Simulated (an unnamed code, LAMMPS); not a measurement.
## How settings change the result for liquid Al at 1400 K (94 atoms)

One fixed geometry of liquid Al at 1400 K (94 atoms) is solved on a ladder of settings. A setting counts as converged where the r.m.s. difference of forces stays under 1 % of the r.m.s. force.

Program: the unnamed code. Level of theory: Kohn-Sham DFT, PBE, PAW (set soft_2), plane waves. Results are calculated unless marked as measured.

Report form: the programs' logs are mostly left out.

**1. The structure**

The cell holds 94 atoms: 94 Al. Cell: a = 12.225 Å, b = 12.225 Å, c = 12.225 Å, α = 90.0°, β = 90.0°, γ = 90.0°. 94 atoms (94 Al) placed at random at 2.39 g/cm³, melted at 1400 K for 10 ps at fixed volume with the Finnis-Sinclair Al potential (Mendelev, file Al_mm.eam.fs of the LAMMPS distribution). Snapshot at the end of a hold of 10 ps at 1400 K and zero pressure.

Before any run, some limits are plain. The network of bonds at the start is that of the classical potential that made the cell, and needn't be the one that DFT or experiment would give.

**2. How the cell was made**

A classical potential supplies the starting structure, since it reaches far longer times than DFT.

This step: classical MD, Finnis-Sinclair Al potential (Mendelev, file Al_mm.eam.fs of the LAMMPS distribution) (LAMMPS 22 Jul 2025 - Update 4).

File in.lmp:

```
# melt-quench of Al94
units metal
atom_style atomic
boundary p p p
region box block 0 12.0819 0 12.0819 0 12.0819
create_box 1 box
mass 1 26.9815   # Al
create_atoms 1 random 94 831201 NULL overlap 1.91 maxtry 2000
pair_style eam/fs
pair_coeff * * Al_mm.eam.fs Al
neigh_modify delay 0 every 1 check yes
thermo_style custom step time temp pe press density
thermo_modify norm yes
timestep 0.002
thermo 100
min_style cg
minimize 1e-4 1e-4 200 2000
reset_timestep 0
velocity all create 1400 831202 mom yes dist gaussian
fix lim all nve/limit 0.05
fix lan all langevin 1400 1400 0.2 831203 zero yes
thermo 500
run 1000 post no
unfix lim
unfix lan
thermo 833
fix md all nvt temp 1400 1400 0.2
run 5000 post no
unfix md
compute msd all msd com yes
thermo 1250
fix md all npt temp 1400 1400 0.2 iso 0 0 2
run 5000 post no
print "== T1400: mean square displacement over the hold $(c_msd[4]:%.2f) A^2"
unfix md
uncompute msd
write_dump all custom T1400.dump id type xs ys zs modify sort id
```

Command:

```sh
$ lmp -in in.lmp -log none -nocite
```

**3. Plane-wave single point**

This run is the reference for what follows, at a cutoff of 420 eV.

File input.yaml:

```yaml
crystal:
  lattice:
    - [12.22482, 0.0, 0.0]
    - [0.0, 12.22482, 0.0]
    - [0.0, 0.0, 12.22482]
  atoms:
    - { symbol: Al, position: [0.69761, 0.59126, 0.65696] }
    - { symbol: Al, position: [0.96452, 0.88337, 0.55777] }
    - { symbol: Al, position: [0.48314, 0.76529, 0.73816] }
    - { symbol: Al, position: [0.36415, 0.82463, 0.52312] }
    - { symbol: Al, position: [0.31911, 0.74129, 0.87691] }
    - { symbol: Al, position: [0.21374, 0.14881, 0.70013] }
    - { symbol: Al, position: [0.45699, 0.38583, 0.6126] }
    - { symbol: Al, position: [0.4153, 0.34677, 0.80025] }
    - { symbol: Al, position: [0.70392, 0.40308, 0.76981] }
    - { symbol: Al, position: [0.19157, 0.26178, 0.94324] }
    - { symbol: Al, position: [0.0144, 0.22677, 0.01807] }
    - { symbol: Al, position: [0.78405, 0.80767, 0.62077] }
    - { symbol: Al, position: [0.34208, 0.62324, 0.46506] }
    - { symbol: Al, position: [0.62998, 0.2961, 0.9498] }
    - { symbol: Al, position: [0.84263, 0.62043, 0.80977] }
    - { symbol: Al, position: [0.8129, 0.61932, 0.45669] }
    - { symbol: Al, position: [0.19976, 0.33717, 0.74855] }
    - { symbol: Al, position: [0.54465, 0.12127, 0.95744] }
    - { symbol: Al, position: [0.4782, 0.97668, 0.14911] }
    - { symbol: Al, position: [0.94907, 0.02494, 0.11805] }
    - { symbol: Al, position: [0.60411, 0.54175, 0.91833] }
    - { symbol: Al, position: [0.36411, 0.58191, 0.66563] }
    - { symbol: Al, position: [0.01064, 0.51131, 0.92197] }
    - { symbol: Al, position: [0.15231, 0.29065, 0.19476] }
    - { symbol: Al, position: [0.77227, 0.23055, 0.81689] }
    - { symbol: Al, position: [0.44612, 0.4055, 0.1446] }
    - { symbol: Al, position: [0.29638, 0.49721, 0.89735] }
    - { symbol: Al, position: [0.93366, 0.20652, 0.25375] }
    - { symbol: Al, position: [0.86644, 0.07804, 0.6128] }
    - { symbol: Al, position: [0.80878, 0.39364, 0.30389] }
    - { symbol: Al, position: [0.97446, 0.60094, 0.32122] }
    - { symbol: Al, position: [0.66156, 0.48206, 0.1363] }
    - { symbol: Al, position: [0.61096, 0.9796, 0.76486] }
    - { symbol: Al, position: [0.75957, 0.65108, 0.25389] }
    - { symbol: Al, position: [0.53789, 0.2832, 0.40881] }
    - { symbol: Al, position: [0.76402, 0.9762, 0.47915] }
    - { symbol: Al, position: [0.97734, 0.43889, 0.13661] }
    - { symbol: Al, position: [0.73861, 0.07803, 0.99912] }
    - { symbol: Al, position: [0.18846, 0.47918, 0.30903] }
    - { symbol: Al, position: [0.34158, 0.17536, 0.28625] }
    - { symbol: Al, position: [0.99251, 0.37764, 0.41435] }
    - { symbol: Al, position: [0.31195, 0.24986, 0.54407] }
    - { symbol: Al, position: [0.56606, 0.65128, 0.53898] }
    - { symbol: Al, position: [0.90909, 0.81886, 0.26084] }
    - { symbol: Al, position: [0.1821, 0.98542, 0.52588] }
    - { symbol: Al, position: [0.37884, 0.05118, 0.56891] }
    - { symbol: Al, position: [0.03095, 0.66721, 0.13113] }
    - { symbol: Al, position: [0.8031, 0.96294, 0.8069] }
    - { symbol: Al, position: [0.09682, 0.87109, 0.16304] }
    - { symbol: Al, position: [0.38461, 0.20532, 0.06437] }
    - { symbol: Al, position: [0.77514, 0.39482, 0.52643] }
    - { symbol: Al, position: [0.44537, 0.13788, 0.75222] }
    - { symbol: Al, position: [0.56208, 0.91477, 0.58049] }
    - { symbol: Al, position: [0.18498, 0.70516, 0.26066] }
    - { symbol: Al, position: [0.04351, 0.42371, 0.62727] }
    - { symbol: Al, position: [0.84224, 0.37582, 0.98618] }
    - { symbol: Al, position: [0.40445, 0.42315, 0.37022] }
    - { symbol: Al, position: [0.92721, 0.61698, 0.596] }
    - { symbol: Al, position: [0.05556, 0.19194, 0.57116] }
    - { symbol: Al, position: [0.58602, 0.68848, 0.07769] }
    - { symbol: Al, position: [0.9007, 0.84582, 0.98149] }
    - { symbol: Al, position: [0.14585, 0.63154, 0.84256] }
    - { symbol: Al, position: [0.17085, 0.08141, 0.13766] }
    - { symbol: Al, position: [0.62977, 0.51429, 0.36938] }
    - { symbol: Al, position: [0.98601, 0.3023, 0.80224] }
    - { symbol: Al, position: [0.11229, 0.60711, 0.48536] }
    - { symbol: Al, position: [0.20621, 0.49748, 0.08277] }
    - { symbol: Al, position: [0.60761, 0.83162, 0.90852] }
    - { symbol: Al, position: [0.01904, 0.95933, 0.35511] }
    - { symbol: Al, position: [0.46585, 0.82888, 0.03488] }
    - { symbol: Al, position: [0.52851, 0.02882, 0.36328] }
    - { symbol: Al, position: [0.29002, 0.94274, 0.72907] }
    - { symbol: Al, position: [0.5436, 0.17797, 0.18527] }
    - { symbol: Al, position: [0.52464, 0.66836, 0.28475] }
    - { symbol: Al, position: [0.01262, 0.7943, 0.78705] }
    - { symbol: Al, position: [0.16257, 0.79225, 0.42332] }
    - { symbol: Al, position: [0.73414, 0.06186, 0.28617] }
    - { symbol: Al, position: [0.69252, 0.85016, 0.14073] }
    [... 10 atom lines left out ...]
    - { symbol: Al, position: [0.37102, 0.59933, 0.20278] }
    - { symbol: Al, position: [0.62437, 0.82656, 0.38374] }
    - { symbol: Al, position: [0.76837, 0.24875, 0.18308] }
    - { symbol: Al, position: [0.8593, 0.61169, 0.04412] }
    - { symbol: Al, position: [0.6578, 0.19806, 0.61683] }
    - { symbol: Al, position: [0.05954, 0.00951, 0.71246] }
kpoints:
  mp_grid: { grid: [2, 2, 2] }
hamiltonian:
  xc: pbe
scf:
  occupations: { method: cold, width: 0.15 }
output:
  forces: true
  stress: true
  populations: true
  dos:
    method: { smearing: { sigma: 0.15 } }
    de: 0.1
    projected: { site_lists: { Al: [Al] } }
  eigenvalues: true
  write_density: true
  write_potential: true
  volumetric_format: npy
  elf: true
```

Command:

```sh
$ dft run input.yaml --threads 4 --pin off --max-ram 8192MiB --backend cpu --events-out ev --progress --plain --runs-dir out
```

Run time: 3.3 min. Hardware: 4 threads of Arm Neoverse V1, shared host; peak memory 5.8 GiB; 12 min of CPU time.

The program notes that it cut back its work space to fit the memory limit.

The run gave:

```
free energy                             : -50489.0430 eV
free energy per atom                    : -537.1175 eV/atom
SCF cycles                              : 7
pressure                                : 2.277 GPa
r.m.s. force component                  : 1.016 eV/Å
longest force                           : 4.389 eV/Å
Fermi energy                            : 6.123 eV
levels partly filled by over 2 per cent : 59
spilling of the projection              : 0.01256
```

The r.m.s. force component of 1.0 eV/Å and the pressure of 2.3 GPa set the scale for the differences below.

**4. Cutoff 600 eV**

The basis is enlarged, to see how much basis error the reference still holds. It goes from 420 to 600 eV.

input.yaml, the sections that differ from step 3:

```yaml
output:
  forces: true
  stress: true
  populations: true
  dos:
    method: { smearing: { sigma: 0.08 } }
    de: 0.1
    projected: { site_lists: { Al: [Al] } }
  eigenvalues: true
basis:
  ecutwfc: "600 eV"
# crystal, kpoints, hamiltonian, scf: as in step 3
```

Run time: 4.5 min. Hardware: 4 threads; peak memory 6.5 GiB.

Forces differ from the reference by 0.17 meV/Å r.m.s., 0.017 % of their size, well within a tolerance of 1 %; the energy by -0.44 meV/atom.

**5. Cutoff 300 eV**

A lower cutoff means fewer plane waves; the question is what that does to the forces. It goes from 420 to 300 eV.

input.yaml: that of step 4 with these lines changed.

```diff
@@ -18,3 +18,3 @@
   dos:
-    method: { smearing: { sigma: 0.08 } }
+    method: { smearing: { sigma: 0.15 } }
     de: 0.1
@@ -23,2 +23,2 @@
 basis:
-  ecutwfc: "600 eV"
+  ecutwfc: "300 eV"
```

Run time: 1.7 min. Hardware: 4 threads; peak memory 6 GiB; 6.7 min of CPU time.

The program notes that the cutoff lies under the one recommended for these potentials.

Forces differ from the reference by 12 meV/Å r.m.s., 1.2 % of their size, over a tolerance of 1 %; the energy by +30 meV/atom and the pressure by +0.23 GPa. The setting is coarser than the default on purpose.

**6. Functional revPBE**

This functional strengthens the gradient correction of exchange, which tends to weaken binding against PBE.

This step: Kohn-Sham DFT, revPBE, PAW (set soft_2), plane waves (unnamed code).

input.yaml, the sections that differ from step 5:

```yaml
hamiltonian:
  xc: revpbe
output:
  forces: true
  stress: true
  populations: true
  dos:
    method: { smearing: { sigma: 0.08 } }
    de: 0.1
    projected: { site_lists: { Al: [Al] } }
  eigenvalues: true
# crystal, kpoints, scf: as in step 5
# basis: removed
```

Wall time 3.2 min (4 threads); peak memory 5.8 GiB; 11 min of CPU time.

Forces differ from the reference by 29 meV/Å r.m.s., 2.9 % of their size; the pressure by +0.89 GPa.

**7. Dispersion D3(BJ)+ATM**

Semilocal functionals miss long-range dispersion, so a term for it is added. Such a term doesn't depend on the density, so the levels stay.

This step: Kohn-Sham DFT, PBE+D3(BJ) with three-body term, PAW (set soft_2), plane waves (unnamed code).

input.yaml: that of step 6 with these lines changed.

```diff
@@ -10,3 +10,4 @@
 hamiltonian:
-  xc: revpbe
+  xc: pbe
+  dispersion: d3bjatm
 scf:
```

The job ended after 3.2 min (4 threads; peak memory 5.8 GiB; 11 min of CPU time).

Forces differ from the reference by 5.4 meV/Å r.m.s., 0.54 % of their size; the pressure by -2.2 GPa.

**8. Functional LDA**

LDA has no gradient correction and tends to overbind.

This step: Kohn-Sham DFT, LDA, PAW (set soft_2), plane waves (unnamed code).

input.yaml: that of step 7 with these lines changed.

```diff
@@ -10,4 +10,3 @@
 hamiltonian:
-  xc: pbe
-  dispersion: d3bjatm
+  xc: lda
 scf:
@@ -19,3 +18,3 @@
   dos:
-    method: { smearing: { sigma: 0.08 } }
+    method: { smearing: { sigma: 0.15 } }
     de: 0.1
```

Elapsed: 2.8 min, on 4 threads; peak memory 5.7 GiB.

Forces differ from the reference by 77 meV/Å r.m.s., 7.6 % of their size; the pressure by -2.6 GPa.

**9. Γ point alone**

Dropping to Γ tests how far the cell itself samples the zone.

This step: Kohn-Sham DFT, PBE, PAW (set soft_2), plane waves (unnamed code).

input.yaml: that of step 8 with these lines changed.

```diff
@@ -8,5 +8,5 @@
 kpoints:
-  mp_grid: { grid: [2, 2, 2] }
+  mp_grid: { grid: [1, 1, 1] }
 hamiltonian:
-  xc: lda
+  xc: pbe
 scf:
@@ -16,3 +16,3 @@
   stress: true
-  populations: true
+  populations: intrinsic
   dos:
```

It took 16 s on 4 threads; peak memory 1.7 GiB.

Forces differ from the reference by 112 meV/Å r.m.s., 11 % of their size, far over a tolerance of 1 %; the energy by +62 meV/atom and the pressure by +0.50 GPa. The setting is coarser than the default on purpose.

**10. Support functions low**

The cell is solved in localised support functions. The level low gives here a grid of 48×48×48 points and a radius of 4.02 Å.

This step: Kohn-Sham DFT, PBE, PAW (set soft_2), localised support functions (low) (unnamed code).

input.yaml, the sections that differ from step 9:

```yaml
kpoints:
  mp_grid: { grid: [2, 2, 2] }
scf:
  occupations: { method: cold, width: 0.15 }
  eigensolver: { kind: { support_functions: { accuracy: low } } }
  max_iter: 150
output:
  forces: true
  stress: true
  eigenvalues: true
# crystal, hamiltonian: as in step 9
```

Elapsed: 2.4 min, on 4 threads; peak memory 2 GiB; 8.8 min of CPU time.

The program notes that the band table was not solved further than the SCF left it and it switched symmetry off.

Keys that differ from the reference: support_functions.accuracy = "low" and scf.max_iter = 150.

Forces differ from the reference by 0.47 meV/Å r.m.s., 0.046 % of their size, well within a tolerance of 1 %; the energy by -0.58 meV/atom.

**11. All settings compared**

Differences are against the plane-wave reference (Kohn-Sham DFT, PBE, PAW (set soft_2), plane waves), whose r.m.s. force component is 1.02 eV/Å. Energies are set beside the reference only for runs with its functional, potentials and electron count. The program adds a Pulay correction for the finite basis to its stress, so pressure follows the cutoff otherwise than in a code without one. Times are for 4 threads of Arm Neoverse V1, shared host. The reference's time includes the DOS, ELF and grids, which some other runs skip.

```csv
run,"Δ force, r.m.s. (meV/Å)",share of r.m.s. force (%),Δ energy (meV/atom),Δ pressure (GPa),cycles,time,host memory (GiB)
reference,-,-,-,-,7,3.3 min,5.8
cutoff 600 eV,0.17,0.0168,-0.44,-0.0022,7,4.5 min,6.5
cutoff 300 eV,12.1,1.19,29.5,0.233,8,1.7 min,6.0
functional revPBE,29.3,2.89,-,0.890,7,3.2 min,5.8
dispersion D3(BJ)+ATM,5.45,0.536,-,-2.22,7,3.2 min,5.8
functional LDA,77.4,7.62,-,-2.62,7,2.8 min,5.7
Γ point alone,112,11.1,61.6,0.501,8,16 s,1.7
support functions low,0.467,0.0459,-0.583,-0.0012,9,2.4 min,2.0
```

**12. What the reference run shows**

The comparisons rest on this run, so its electronic structure is set out here.

Neighbours are counted within 3.58 Å (Al-Al).

Length of the force by element and coordination:

```csv
element,coordination,atoms,mean length of the force (eV/Å),spread,least,most
Al,all,94,1.53,0.863,0.286,4.39
Al,6,1,3.73,0,3.73,3.73
Al,7,2,1.34,0.986,0.352,2.32
Al,8,9,1.35,0.485,0.508,2.09
Al,9,15,1.68,0.681,0.499,2.72
Al,10,29,1.61,1.01,0.315,4.39
Al,11,20,1.43,0.690,0.286,2.96
Al,12,13,1.51,0.889,0.534,3.03
Al,13,5,1.07,0.696,0.428,2.32
```

The mean of these charges, 0.038 e, is only the charge that the projection spills.

Löwdin charges by element and coordination (they lack the spilled electrons, 0.038 e an atom on average):

```csv
element,coordination,atoms,mean charge (e),spread,least,most
Al,all,94,0.0377,0.0496,-0.0854,0.138
Al,6,1,-0.0462,0,-0.0462,-0.0462
Al,7,2,0.121,0.0048,0.117,0.126
Al,8,9,0.0299,0.0559,-0.0854,0.102
Al,9,15,0.0127,0.0447,-0.0509,0.0951
Al,10,29,0.0277,0.0466,-0.0854,0.0948
Al,11,20,0.0408,0.0367,-0.0357,0.117
Al,12,13,0.0648,0.0337,0.0126,0.131
Al,13,5,0.0848,0.0535,-0.0139,0.138
```

Density of states as counts of states in windows of 1 eV (from the Fermi level), total and the larger projections:

```csv
from (eV),to (eV),total,Al p,Al s
-12,-11,0.0,0.0,0.0
-11,-10,2.0,0.6,1.4
-10,-9,11.2,5.0,6.2
-9,-8,15.8,8.8,7.0
-8,-7,20.7,12.4,8.1
-7,-6,23.1,14.2,8.7
-6,-5,28.3,18.0,10.1
-5,-4,28.4,18.7,9.5
-4,-3,35.9,25.6,10.1
-3,-2,34.7,25.9,8.4
-2,-1,40.2,29.3,10.1
-1,0,41.9,29.8,10.8
0,1,43.5,30.4,11.0
1,2,44.3,31.1,10.1
```

The levels nearest the highest filled one (over half full), pooled over k-points and spins:

```csv
level less the highest filled one (eV),occupation
-0.0231,1.29
-0.0228,1.28
-0.0161,1.22
-0.008,1.14
-0.0055,1.11
0,1.05
0.0064,0.992
0.0223,0.84
0.0292,0.776
0.0385,0.694
0.0449,0.641
0.045,0.64
```

(Continued in part 2 of 2.)

[Logs are printed without paths, hosts, clocks, repeated set-up lines and the standing remarks that a program may print on its own settings, such as how far it seeks lower states.]

[Hosts, paths, dates, database ids (printed as entryN), source tags and the programs' standing remarks are cut or masked in the printed files.]
